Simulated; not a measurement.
## The 1T-PbCl2 bilayer (AA) between two gates

Wanted: Fermi level and gate voltage of the 1T-PbCl2 bilayer (AA) as it is charged.

Main program and level: unnamed code; plane-wave DFT, LDA, built-in PAW, in the first sound run; inputs show where later runs differ.

### 1. The structure

The cell holds 6 atoms: 4 Cl and 2 Pb. Its edges and angles: a = 3.375 Å, b = 3.375 Å, c = 48.789 Å, α = 90.0°, β = 90.0°, γ = 120.0°. Regions: layer 1: 1T-PbCl2, 3 atoms (2 Cl and 1 Pb); layer 2: 1T-PbCl2, 3 atoms (2 Cl and 1 Pb). Vacuum lies along c.

### 2. Relaxation

The starting cell is a guess, so the in-plane lattice and the atoms are relaxed first, with the slab cut off from its images along the normal.

input.yaml

```yaml
crystal:
  lattice:
    - [3.374642, 0.0, 0.0]
    - [-1.687321, 2.9225257007, 0.0]
    - [0.0, 0.0, 48.7886225744]
  atoms:
    - { symbol: Cl, position: [0.6666666667, 0.3333333333, 0.4089068096] }
    - { symbol: Pb, position: [0.0, 0.0, 0.4385685538] }
    - { symbol: Cl, position: [0.3333333333, 0.6666666667, 0.468230298] }
    - { symbol: Cl, position: [0.6666666667, 0.3333333333, 0.531769702] }
    - { symbol: Pb, position: [0.0, 0.0, 0.5614314462] }
    - { symbol: Cl, position: [0.3333333333, 0.6666666667, 0.5910931904] }
  periodic: [true, true, false]
kpoints:
  mp_grid: { grid: [12, 12, 1] }
hamiltonian:
  xc: lda
scf:
  occupations: { method: fermi_dirac, width: 0.05 }
  convergence: { dr2_threshold: 1.0e-09 }
relax:
  f_tol: 0.004
  max_steps: 90
  cell: {}
output:
  write_potential: true
  write_density: true
  volumetric_format: npy
```

Launch:

```
> dft run input.yaml --threads 4 --pin off --max-ram 12288MiB --backend cpu --events-out ev --progress --plain --runs-dir out
```

Numbers of over 12 decimals in the logs are rounded to 6 here.

The log of the run:

```text
Warning: relax.cell: scf.convergence.dr2_threshold = 1e-9 eV is looser than the 1.68170832074e-10 eV advised for a relaxation that steers and ends on the stress (1e-10 eV for each atom of the cell: 6, times the square of relax.cell.stress_2d_tol = 0.05 N/m over 18.9 Å (the atoms' height at the walk's start and 5 Å past either face), 2.647e-2 GPa, over a crystal's default 0.05). What an SCF threshold leaves in a stress goes as its square root, and in the free energy as the threshold itself, and one threshold admits the most on a small cell: [figures from the program's tests cut] Set scf.convergence.dr2_threshold to 1.68170832074e-10 eV or tighter. [rest of the remark cut]
Engine: dft, aarch64-unknown-linux-gnu
Pseudopotentials: kind: paw
Pseudopotential: Cl, paw, valence charge 7, recommended cutoff 420 eV (normal), Cl.paw
Pseudopotential: Pb, paw, valence charge 14, recommended cutoff 420 eV (normal), Pb.paw
Functional definition: SPW92
  exchange = slater_x
  correlation = pw_c
Crystal: 6 atoms, lattice volume = 481.177 Å³
Basis set: ecut = 420 eV, 9463 PW (Γ)
Bands: 34, of which v1, the nominal top of the filled ones, is band 28 counted from 1 (27 counted from 0)
Symmetry: 12 space group operations
Space group: P-3m1 (ITA 164), of the structure as read, at distance tolerance 7.8e-5 Å
k-points: 19 of 144
Non-local potential: Cl, projectors of the file, l = 0: 2, l = 1: 2, l = 2: 2
Non-local potential: Pb, projectors of the file, l = 0: 2, l = 1: 2, l = 2: 2, l = 3: 2
PAW form: soft (Blöchl's): semilocal exchange-correlation on the pseudo side does not see the compensation charge
PAW frozen core: Cl, regenerated for the run's functional, and the local potential with it (the file was generated under x = pbe(κ = 0.804, μ = 0.219515), c = pbe(β = 0.066725))
PAW frozen core: Pb, regenerated for the run's functional, and the local potential with it (the file was generated under x = pbe(κ = 0.804, μ = 0.219515), c = pbe(β = 0.066725))
PAW one-centre angular grid: Cl, 110 points (default); XC on 64 Gauss nodes
PAW one-centre angular grid: Pb, 590 points (default); XC on 64 Gauss nodes
Initial density: superposition of atomic densities (neutral atoms: chi_scale 0, normalization atom), corrected by the library's trained network
Initial wavefunctions: pseudopotential atomic-orbital guess
Functional: x = slater, c = lda
SCF iter   1: F=—  HF=-27378.172875 eV  |F-HF|=—  |Δ(HF+E_count)|=         —  Δρ=4.94e-3  dr2=1.55e-1  ethr=1.77e-3  ⟨swp⟩=24.9  Hψ=6917  notcnv=0
preconditioner: auto → Resta (q_TF=auto, 1.906 Å⁻¹)  ε∞=1.7  [insulator: Δε(μ)=1.677 eV  Ē_g=15.471 eV  σ=0.050 eV  W_gap=1.00  n_scr=28 (ndim 8)  ℏωp=12.7 eV  f_vac=0.744  D(μ)=0.00/eV (n_scr^D=0)  ε∞_Penn≈1.7  vacuum switching on, ρ_ref=1.7e-2 e/Å³]
SCF iter   2: F=—  HF=-27378.145249 eV  |F-HF|=—  |Δ(HF+E_count)|=   2.76e-2  Δρ=2.77e-3  dr2=6.57e-2  ethr=2.77e-4  ⟨swp⟩=5.0  Hψ=1808  notcnv=0  defer=28
SCF iter   3: F=—  HF=-27378.147388 eV  |F-HF|=—  |Δ(HF+E_count)|=   2.14e-3  Δρ=1.90e-3  dr2=8.04e-2  ethr=1.17e-4  ⟨swp⟩=5.1  Hψ=1596  notcnv=0  defer=28
SCF iter   4: F=—  HF=-27378.138552 eV  |F-HF|=—  |Δ(HF+E_count)|=   8.84e-3  Δρ=7.86e-4  dr2=4.17e-3  ethr=1.17e-4  ⟨swp⟩=3.8  Hψ=1181  notcnv=0  defer=28
SCF iter   5: F=—  HF=-27378.138477 eV  |F-HF|=—  |Δ(HF+E_count)|=   7.46e-5  Δρ=1.51e-4  dr2=2.13e-4  ethr=7.44e-6  ⟨swp⟩=3.4  Hψ=1296  notcnv=0  defer=28
SCF iter   6: F=—  HF=-27378.138487 eV  |F-HF|=—  |Δ(HF+E_count)|=   1.01e-5  Δρ=3.76e-5  dr2=1.05e-5  ethr=3.80e-7  ⟨swp⟩=3.5  Hψ=1473  notcnv=0  defer=28
SCF iter   7: F=—  HF=-27378.138494 eV  |F-HF|=—  |Δ(HF+E_count)|=   6.58e-6  Δρ=1.31e-5  dr2=9.78e-7  ethr=1.88e-8  ⟨swp⟩=3.5  Hψ=1482  notcnv=0  defer=28
SCF iter   8: F=—  HF=-27378.138371 eV  |F-HF|=—  |Δ(HF+E_count)|=   1.23e-4  Δρ=2.63e-6  dr2=4.12e-8  ethr=1.75e-9  ⟨swp⟩=3.4  Hψ=1440  notcnv=0  defer=28
SCF iter   9: F=—  HF=-27378.138371 eV  |F-HF|=—  |Δ(HF+E_count)|=   1.61e-8  Δρ=6.60e-7  dr2=2.08e-9  ethr=7.36e-11  ⟨swp⟩=3.3  Hψ=1633  notcnv=0  defer=28
SCF iter  10: F=-27378.138371 eV  HF=-27378.138371 eV  |F-HF|=4.00e-11  |Δ(HF+E_count)|=  1.09e-11  Δρ=1.21e-7  dr2=6.69e-11  ethr=1.79e-12  ⟨swp⟩=13.5  Hψ=6260  notcnv=0
SCF 1 converged in 10 iterations: F = -27378.138371 eV  dr2 = 6.69e-11
  greatest PAW one-centre occupation: 0.986 electrons in one spin orbital (limit 2), on the Pb atom at site 4 (counted from 0), in its partial waves of l = 2
relax step   1: F+E_penalty+E_count = -27378.13837052 eV  Δ(F+E_penalty+E_count) = +0.000e0 eV  max|allowed force component| = 6.731e0 eV/Å  Δτ_max = 0.0000 Å  P = +71.538 N/m  Ω = 481.177 Å³  fix = [c, alpha, beta]  reactions: c +0.000 N/m  (10 SCF iters, accepted)
Crystal: 6 atoms, lattice volume = 504.202 Å³
Basis set: ecut = 420 eV, 9751 PW (Γ)
Initial density: handed on by an earlier stage of this run
Initial wavefunctions: those handed on with the density
iter 1 solved again at ethr=6.18e-4 eV; its pass at ethr=3.10e-3 eV (dr2=3.46e-1 eV) is discarded
SCF iter   1: F=—  HF=-27383.542067 eV  |F-HF|=—  |Δ(HF+E_count)|=         —  Δρ=5.02e-3  dr2=3.45e-1  ethr=6.18e-4  ⟨swp⟩=2.2  Hψ=5465  notcnv=0
preconditioner: auto → Resta (q_TF=auto, 1.892 Å⁻¹)  ε∞=1.7  [insulator: Δε(μ)=2.173 eV  Ē_g=14.602 eV  σ=0.050 eV  W_gap=1.00  n_scr=28 (ndim 8)  ℏωp=12.4 eV  f_vac=0.738  D(μ)=0.00/eV (n_scr^D=0)  ε∞_Penn≈1.7  vacuum switching on, ρ_ref=1.5e-2 e/Å³]
SCF iter   2: F=—  HF=-27383.455465 eV  |F-HF|=—  |Δ(HF+E_count)|=   8.66e-2  Δρ=1.85e-3  dr2=2.95e-2  ethr=6.16e-4  ⟨swp⟩=4.3  Hψ=1422  notcnv=0  defer=3
SCF iter   3: F=—  HF=-27383.449987 eV  |F-HF|=—  |Δ(HF+E_count)|=   5.48e-3  Δρ=9.38e-4  dr2=4.89e-3  ethr=5.26e-5  ⟨swp⟩=3.3  Hψ=1574  notcnv=0  defer=7
SCF iter   4: F=—  HF=-27383.450254 eV  |F-HF|=—  |Δ(HF+E_count)|=   2.68e-4  Δρ=5.69e-4  dr2=8.64e-3  ethr=8.73e-6  ⟨swp⟩=3.6  Hψ=1549  notcnv=0  defer=7
SCF iter   5: F=—  HF=-27383.449210 eV  |F-HF|=—  |Δ(HF+E_count)|=   1.04e-3  Δρ=1.29e-4  dr2=6.73e-5  ethr=8.73e-6  ⟨swp⟩=2.9  Hψ=1052  notcnv=0  defer=7
SCF iter   6: F=—  HF=-27383.449223 eV  |F-HF|=—  |Δ(HF+E_count)|=   1.30e-5  Δρ=4.48e-5  dr2=1.00e-5  ethr=1.20e-7  ⟨swp⟩=3.7  Hψ=1717  notcnv=0  defer=7
SCF iter   7: F=—  HF=-27383.449211 eV  |F-HF|=—  |Δ(HF+E_count)|=   1.23e-5  Δρ=1.24e-5  dr2=7.42e-7  ethr=1.79e-8  ⟨swp⟩=2.9  Hψ=1406  notcnv=0  defer=7
SCF iter   8: F=—  HF=-27383.449096 eV  |F-HF|=—  |Δ(HF+E_count)|=   1.14e-4  Δρ=3.08e-6  dr2=3.71e-8  ethr=1.33e-9  ⟨swp⟩=3.5  Hψ=1594  notcnv=0  defer=7
[...]
relax step   6: F+E_penalty+E_count = -27386.96679825 eV  Δ(F+E_penalty+E_count) = -8.281e-2 eV  max|allowed force component| = 8.331e-2 eV/Å  Δτ_max = 0.1996 Å  P = -0.532 N/m  Ω = 707.523 Å³  energy of the carried Pulay correction = -5.577e-3 eV  fix = [c, alpha, beta]  reactions: c -0.000 N/m  (10 SCF iters, accepted)
relax step   7: F+E_penalty+E_count = -27386.96987930 eV  Δ(F+E_penalty+E_count) = -3.081e-3 eV  max|allowed force component| = 4.012e-2 eV/Å  Δτ_max = 0.0379 Å  P = -0.200 N/m  Ω = 706.630 Å³  energy of the carried Pulay correction = -5.559e-3 eV  fix = [c, alpha, beta]  reactions: c -0.000 N/m  (9 SCF iters, accepted)
relax step   8: F+E_penalty+E_count = -27386.97066645 eV  Δ(F+E_penalty+E_count) = -7.872e-4 eV  max|allowed force component| = 2.062e-3 eV/Å  Δτ_max = 0.0332 Å  P = -0.000 N/m  Ω = 707.398 Å³  energy of the carried Pulay correction = -5.575e-3 eV  fix = [c, alpha, beta]  reactions: c -0.000 N/m  (9 SCF iters, accepted)
relax step   9: F+E_penalty+E_count = -27387.07237350 eV  Δ(F+E_penalty+E_count) = -1.017e-1 eV  max|allowed force component| = 1.126e-3 eV/Å  Δτ_max = 0.0000 Å  P = +1.571 N/m  Ω = 707.398 Å³  fix = [c, alpha, beta]  reactions: c +0.000 N/m  stress off target by 1.57e0 N/m on what of the cell is left free  SCF on the basis re-selected at this cell (its energy is not comparable with the rows above)  (8 SCF iters)
relax step  10: F+E_penalty+E_count = -27387.11226168 eV  Δ(F+E_penalty+E_count) = -3.989e-2 eV  max|allowed force component| = 2.617e-3 eV/Å  Δτ_max = 0.1274 Å  P = +0.634 N/m  Ω = 736.043 Å³  energy of the carried Pulay correction = -4.737e-4 eV  fix = [c, alpha, beta]  reactions: c +0.000 N/m  (9 SCF iters, accepted)
relax step  11: F+E_penalty+E_count = -27387.11365136 eV  Δ(F+E_penalty+E_count) = -1.390e-3 eV  max|allowed force component| = 6.286e-2 eV/Å  Δτ_max = 0.0970 Å  P = +0.048 N/m  Ω = 755.224 Å³  energy of the carried Pulay correction = -8.534e-4 eV  fix = [c, alpha, beta]  reactions: c +0.000 N/m  (9 SCF iters, accepted)
relax step  12: F+E_penalty+E_count = -27387.12086743 eV  Δ(F+E_penalty+E_count) = -7.216e-3 eV  max|allowed force component| = 1.041e-2 eV/Å  Δτ_max = 0.1125 Å  P = -0.054 N/m  Ω = 757.924 Å³  energy of the carried Pulay correction = -9.112e-4 eV  fix = [c, alpha, beta]  reactions: c -0.000 N/m  (10 SCF iters, accepted)
relax step  13: F+E_penalty+E_count = -27387.12091590 eV  Δ(F+E_penalty+E_count) = -4.847e-5 eV  max|allowed force component| = 1.980e-3 eV/Å  Δτ_max = 0.0085 Å  P = -0.005 N/m  Ω = 758.180 Å³  energy of the carried Pulay correction = -9.167e-4 eV  fix = [c, alpha, beta]  reactions: c -0.000 N/m  (7 SCF iters, accepted)
iter 1 solved again at ethr=3.28e-7 eV; its pass at ethr=3.10e-3 eV (dr2=1.84e-4 eV) is discarded
SCF iter   1: F=—  HF=-27387.121938 eV  |F-HF|=—  |Δ(HF+E_count)|=         —  Δρ=3.62e-5  dr2=1.66e-6  ethr=3.28e-7  ⟨swp⟩=5.2  Hψ=7178  notcnv=0
SCF iter   2: F=—  HF=-27387.121692 eV  |F-HF|=—  |Δ(HF+E_count)|=   2.46e-4  Δρ=1.68e-5  dr2=2.89e-7  ethr=2.96e-9  ⟨swp⟩=3.5  Hψ=1605  notcnv=0
SCF iter   3: F=—  HF=-27387.121738 eV  |F-HF|=—  |Δ(HF+E_count)|=   4.62e-5  Δρ=3.54e-6  dr2=3.03e-8  ethr=5.16e-10  ⟨swp⟩=2.6  Hψ=1078  notcnv=0
SCF iter   4: F=—  HF=-27387.121743 eV  |F-HF|=—  |Δ(HF+E_count)|=   4.88e-6  Δρ=7.89e-7  dr2=1.04e-8  ethr=5.41e-11  ⟨swp⟩=3.6  Hψ=1419  notcnv=0
SCF iter   5: F=—  HF=-27387.121743 eV  |F-HF|=—  |Δ(HF+E_count)|=   3.84e-7  Δρ=2.79e-7  dr2=2.30e-9  ethr=1.85e-11  ⟨swp⟩=3.2  Hψ=1234  notcnv=0
SCF iter   6: F=-27387.121743 eV  HF=-27387.121743 eV  |F-HF|=2.51e-10  |Δ(HF+E_count)|=   1.59e-8  Δρ=7.88e-8  dr2=5.34e-11  ethr=1.79e-12  ⟨swp⟩=14.3  Hψ=5445  notcnv=0
SCF 14 converged in 6 iterations: F = -27387.121743 eV  dr2 = 5.34e-11
relax step  14: F+E_penalty+E_count = -27387.12174315 eV  Δ(F+E_penalty+E_count) = -8.272e-4 eV  max|allowed force component| = 1.990e-3 eV/Å  Δτ_max = 0.0000 Å  P = -0.008 N/m  Ω = 758.180 Å³  fix = [c, alpha, beta]  reactions: c -0.000 N/m  stress off target by 7.77e-3 N/m on what of the cell is left free  SCF on the basis re-selected at this cell (its energy is not comparable with the rows above)  (6 SCF iters)
basis re-selected at this cell: Δ(F+E_penalty+E_count) = -8.272e-4 eV, ΔP = -0.003 N/m vs the last step (what re-selecting the basis moved, of the pressure what is left beyond the Pulay correction that the steps carried, after the strain that the cell walked since its last selection, with what the two solves' SCF thresholds leave and, on support functions, any second-order correction that the steps lacked; it is no m [...]
WARN: The output density's exchange-correlation potential varies sharply where the density is thin. Do not read a vacuum level from v_tot or v_xc, or from such a field of the output density. On a cell that repeats whose density bears no net charge and no dipole along the vacuum's axis use v_es (v_loc + v_h of the components); under efield.dipole_correction with no amplitude use v_es + v_field, which holds any externa [...]
SCF converged after 6 iterations
Free energy (F): -27387.121743 eV
Harris-Foulkes:  -27387.121743 eV  (|F-HF|=2.51e-10)
Internal energy: -27387.121743 eV  (E = F + TS)
E sigma→0 (E₀):  -27387.121743 eV
Fermi energy:    -5.859552 eV
--- Per-component energies (eV) ---
  E_band       = -893.608685
  E_kinetic    = 1217.050709
  E_local      = -163357.118966  (includes V_loc(G=0)·N_el)
  E_nonlocal   = 829.431471
  E_hartree    = 80911.293670
  E_xc         = -862.196251
  E_vxc        = -752.630464  (∫ρ·V_xc dr)
  E_paw        = -22698.404417  (= ΣΔE_a)
  E_vpaw       = -652.930556  (= ΣTr[D̂ρ^β])
  E_aug_tail   = 0.000493  (compensation charges beyond the density's cutoff)
  E_ewald      = 76572.215006
  E_core_change = 0.606540  (= ΣΔE_core)
  E_smearing   = -0.000000  (= −TS)
  E_closure    = 0.000000  (closes the sum)
  Σ components = -27387.121743   (vs F -27387.121743, Δ=0.00e0)
--- Forces (eV/Å), atoms counted from 1 ---
  atom   1  Cl    -0.00000000     0.00000000     0.00149267
  atom   2  Pb     0.00000000    -0.00000000    -0.00023642
  atom   3  Cl     0.00000000    -0.00000000    -0.00199003
  atom   4  Cl    -0.00000000     0.00000000     0.00199003
  atom   5  Pb    -0.00000000     0.00000000     0.00023642
  atom   6  Cl     0.00000000    -0.00000000    -0.00149267
  max |Σ_I F_I| component: 8.67e-19 eV/Å
--- 2D stress c σ (N/m, compression-positive) ---
       -0.007767       0.000000       0.000000
        0.000000      -0.007767       0.000000
        0.000000       0.000000      -0.000000
  P = ½ c Tr σ = -0.0078 N/m
--- Band table (eV; the first three rows and the last of 19) ---
  k-point 0: bands = [... 24 lower, -8.7119, -8.5025, -8.2121, -7.6012, -4.6125, -4.4290, -2.6597, -2.6597, ... 2 higher]
  k-point 1: bands = [... 24 lower, -8.6718, -8.4493, -8.0096, -7.6064, -4.4269, -4.2614, -2.7328, -2.6653, ... 2 higher]
  k-point 2: bands = [... 24 lower, -8.6169, -8.3735, -7.7324, -7.5987, -4.0403, -3.8606, -2.9540, -2.6862, ... 2 higher]
  k-point 18: bands = [... 24 lower, -8.4268, -8.4268, -7.5035, -7.1878, -2.4206, -2.4206, -2.1417, -2.1417, ... 2 higher]
--- Relaxed structure (12 steps of the walk, 12 accepted, 2 SCFs on fresh bases) ---
  F+E_penalty+E_count = -27387.12174315 eV   max|allowed force component| = 1.990e-3 eV/Å   (the final SCF, on the basis selected at the relaxed cell)
  cell:  # Å, volume = 758.1801 Å³
    - [4.236055, 0.0, 0]
    - [-2.118028, 3.668531, 0]
    - [0, 0, 48.7886225744]
  atoms:
    - { symbol: Cl, position: [0.666667, 0.333333, 0.413009] }
    - { symbol: Pb, position: [5.187306475097909e-18, 0, 0.443416] }
    - { symbol: Cl, position: [0.333333, 0.666667, 0.473889] }
    - { symbol: Cl, position: [0.666667, 0.333333, 0.526111] }
    - { symbol: Pb, position: [-5.1873064750979084e-18, 0, 0.556584] }
    - { symbol: Cl, position: [0.333333, 0.666667, 0.586991] }
```

Wall time 1.7 min (4 threads of Arm Neoverse V1, shared host); peak memory 1.3 GiB; 6.8 min of CPU time.

Relaxation path:

```tsv
step	energy less that of the first step (eV)	largest force component (eV/Å)	volume (Å³)
1	0.0000	6.7308	481.18
2	-5.3107	3.1688	504.20
3	-7.6438	1.0732	553.31
4	-8.4190	0.3250	605.36
5	-8.7456	0.0279	659.34
6	-8.8284	0.0833	707.52
7	-8.8315	0.0401	706.63
8	-8.8323	0.0021	707.40
9*	-8.9340	0.0011	707.40
10	-8.9739	0.0026	736.04
11	-8.9753	0.0629	755.22
12	-8.9825	0.0104	757.92
13	-8.9825	0.0020	758.18
14*	-8.9834	0.0020	758.18
```

Relaxation steps marked * repeat the geometry before them on a plane-wave basis chosen anew for their cell, so energy and pressure can jump there.

The run keeps the 12 symmetry operations that it works with, so distortions that break them were not tested.

```tsv
cell as run	before	after	change
a (Å)	3.375	4.236	+25.5 %
b (Å)	3.375	4.236	+25.5 %
```

The atoms that moved most (Å, along periodic axes as changes of fractional coordinates times the final cell, across vacuum about the mean position):

```tsv
atom	dx	dy	dz	length
Cl3	0.000	0.000	0.276	0.276
Cl4	0.000	0.000	-0.276	0.276
Pb5	0.000	0.000	-0.237	0.237
Pb2	0.000	0.000	0.237	0.237
Cl1	0.000	0.000	0.200	0.200
Cl6	0.000	0.000	-0.200	0.200
```

The relaxed structure:

```xyz
6
Lattice="4.2361 0.0000 0.0000 -2.1180 3.6685 0.0000 0.0000 0.0000 48.7886" Properties=species:S:1:pos:R:3
Cl    2.1180    1.2228   20.1501
Pb    0.0000    0.0000   21.6337
Cl    0.0000    2.4457   23.1204
Cl    2.1180    1.2228   25.6682
Pb    0.0000    0.0000   27.1550
Cl    0.0000    2.4457   28.6385
```

Numbers from this step:

| Quantity | Value |
| --- | --- |
| gap on the k-mesh | 2.575 eV |

The lattice constant a goes from 3.375 to 4.236 Å.

(Continued in part 2 of 3.)

[Logs are printed without paths, hosts, clocks, repeated set-up lines and the standing remarks that a program may print on its own settings, such as how far it seeks lower states.]

[Hosts, paths, dates, database ids (printed as entryN), source tags and the programs' standing remarks are cut or masked in the printed files.]

[Maps of the electrostatic potential energy from the program leave out the sawtooth potential of an applied field or a dipole correction, so their vacuum need not be flat; planar profiles and work functions include it.]
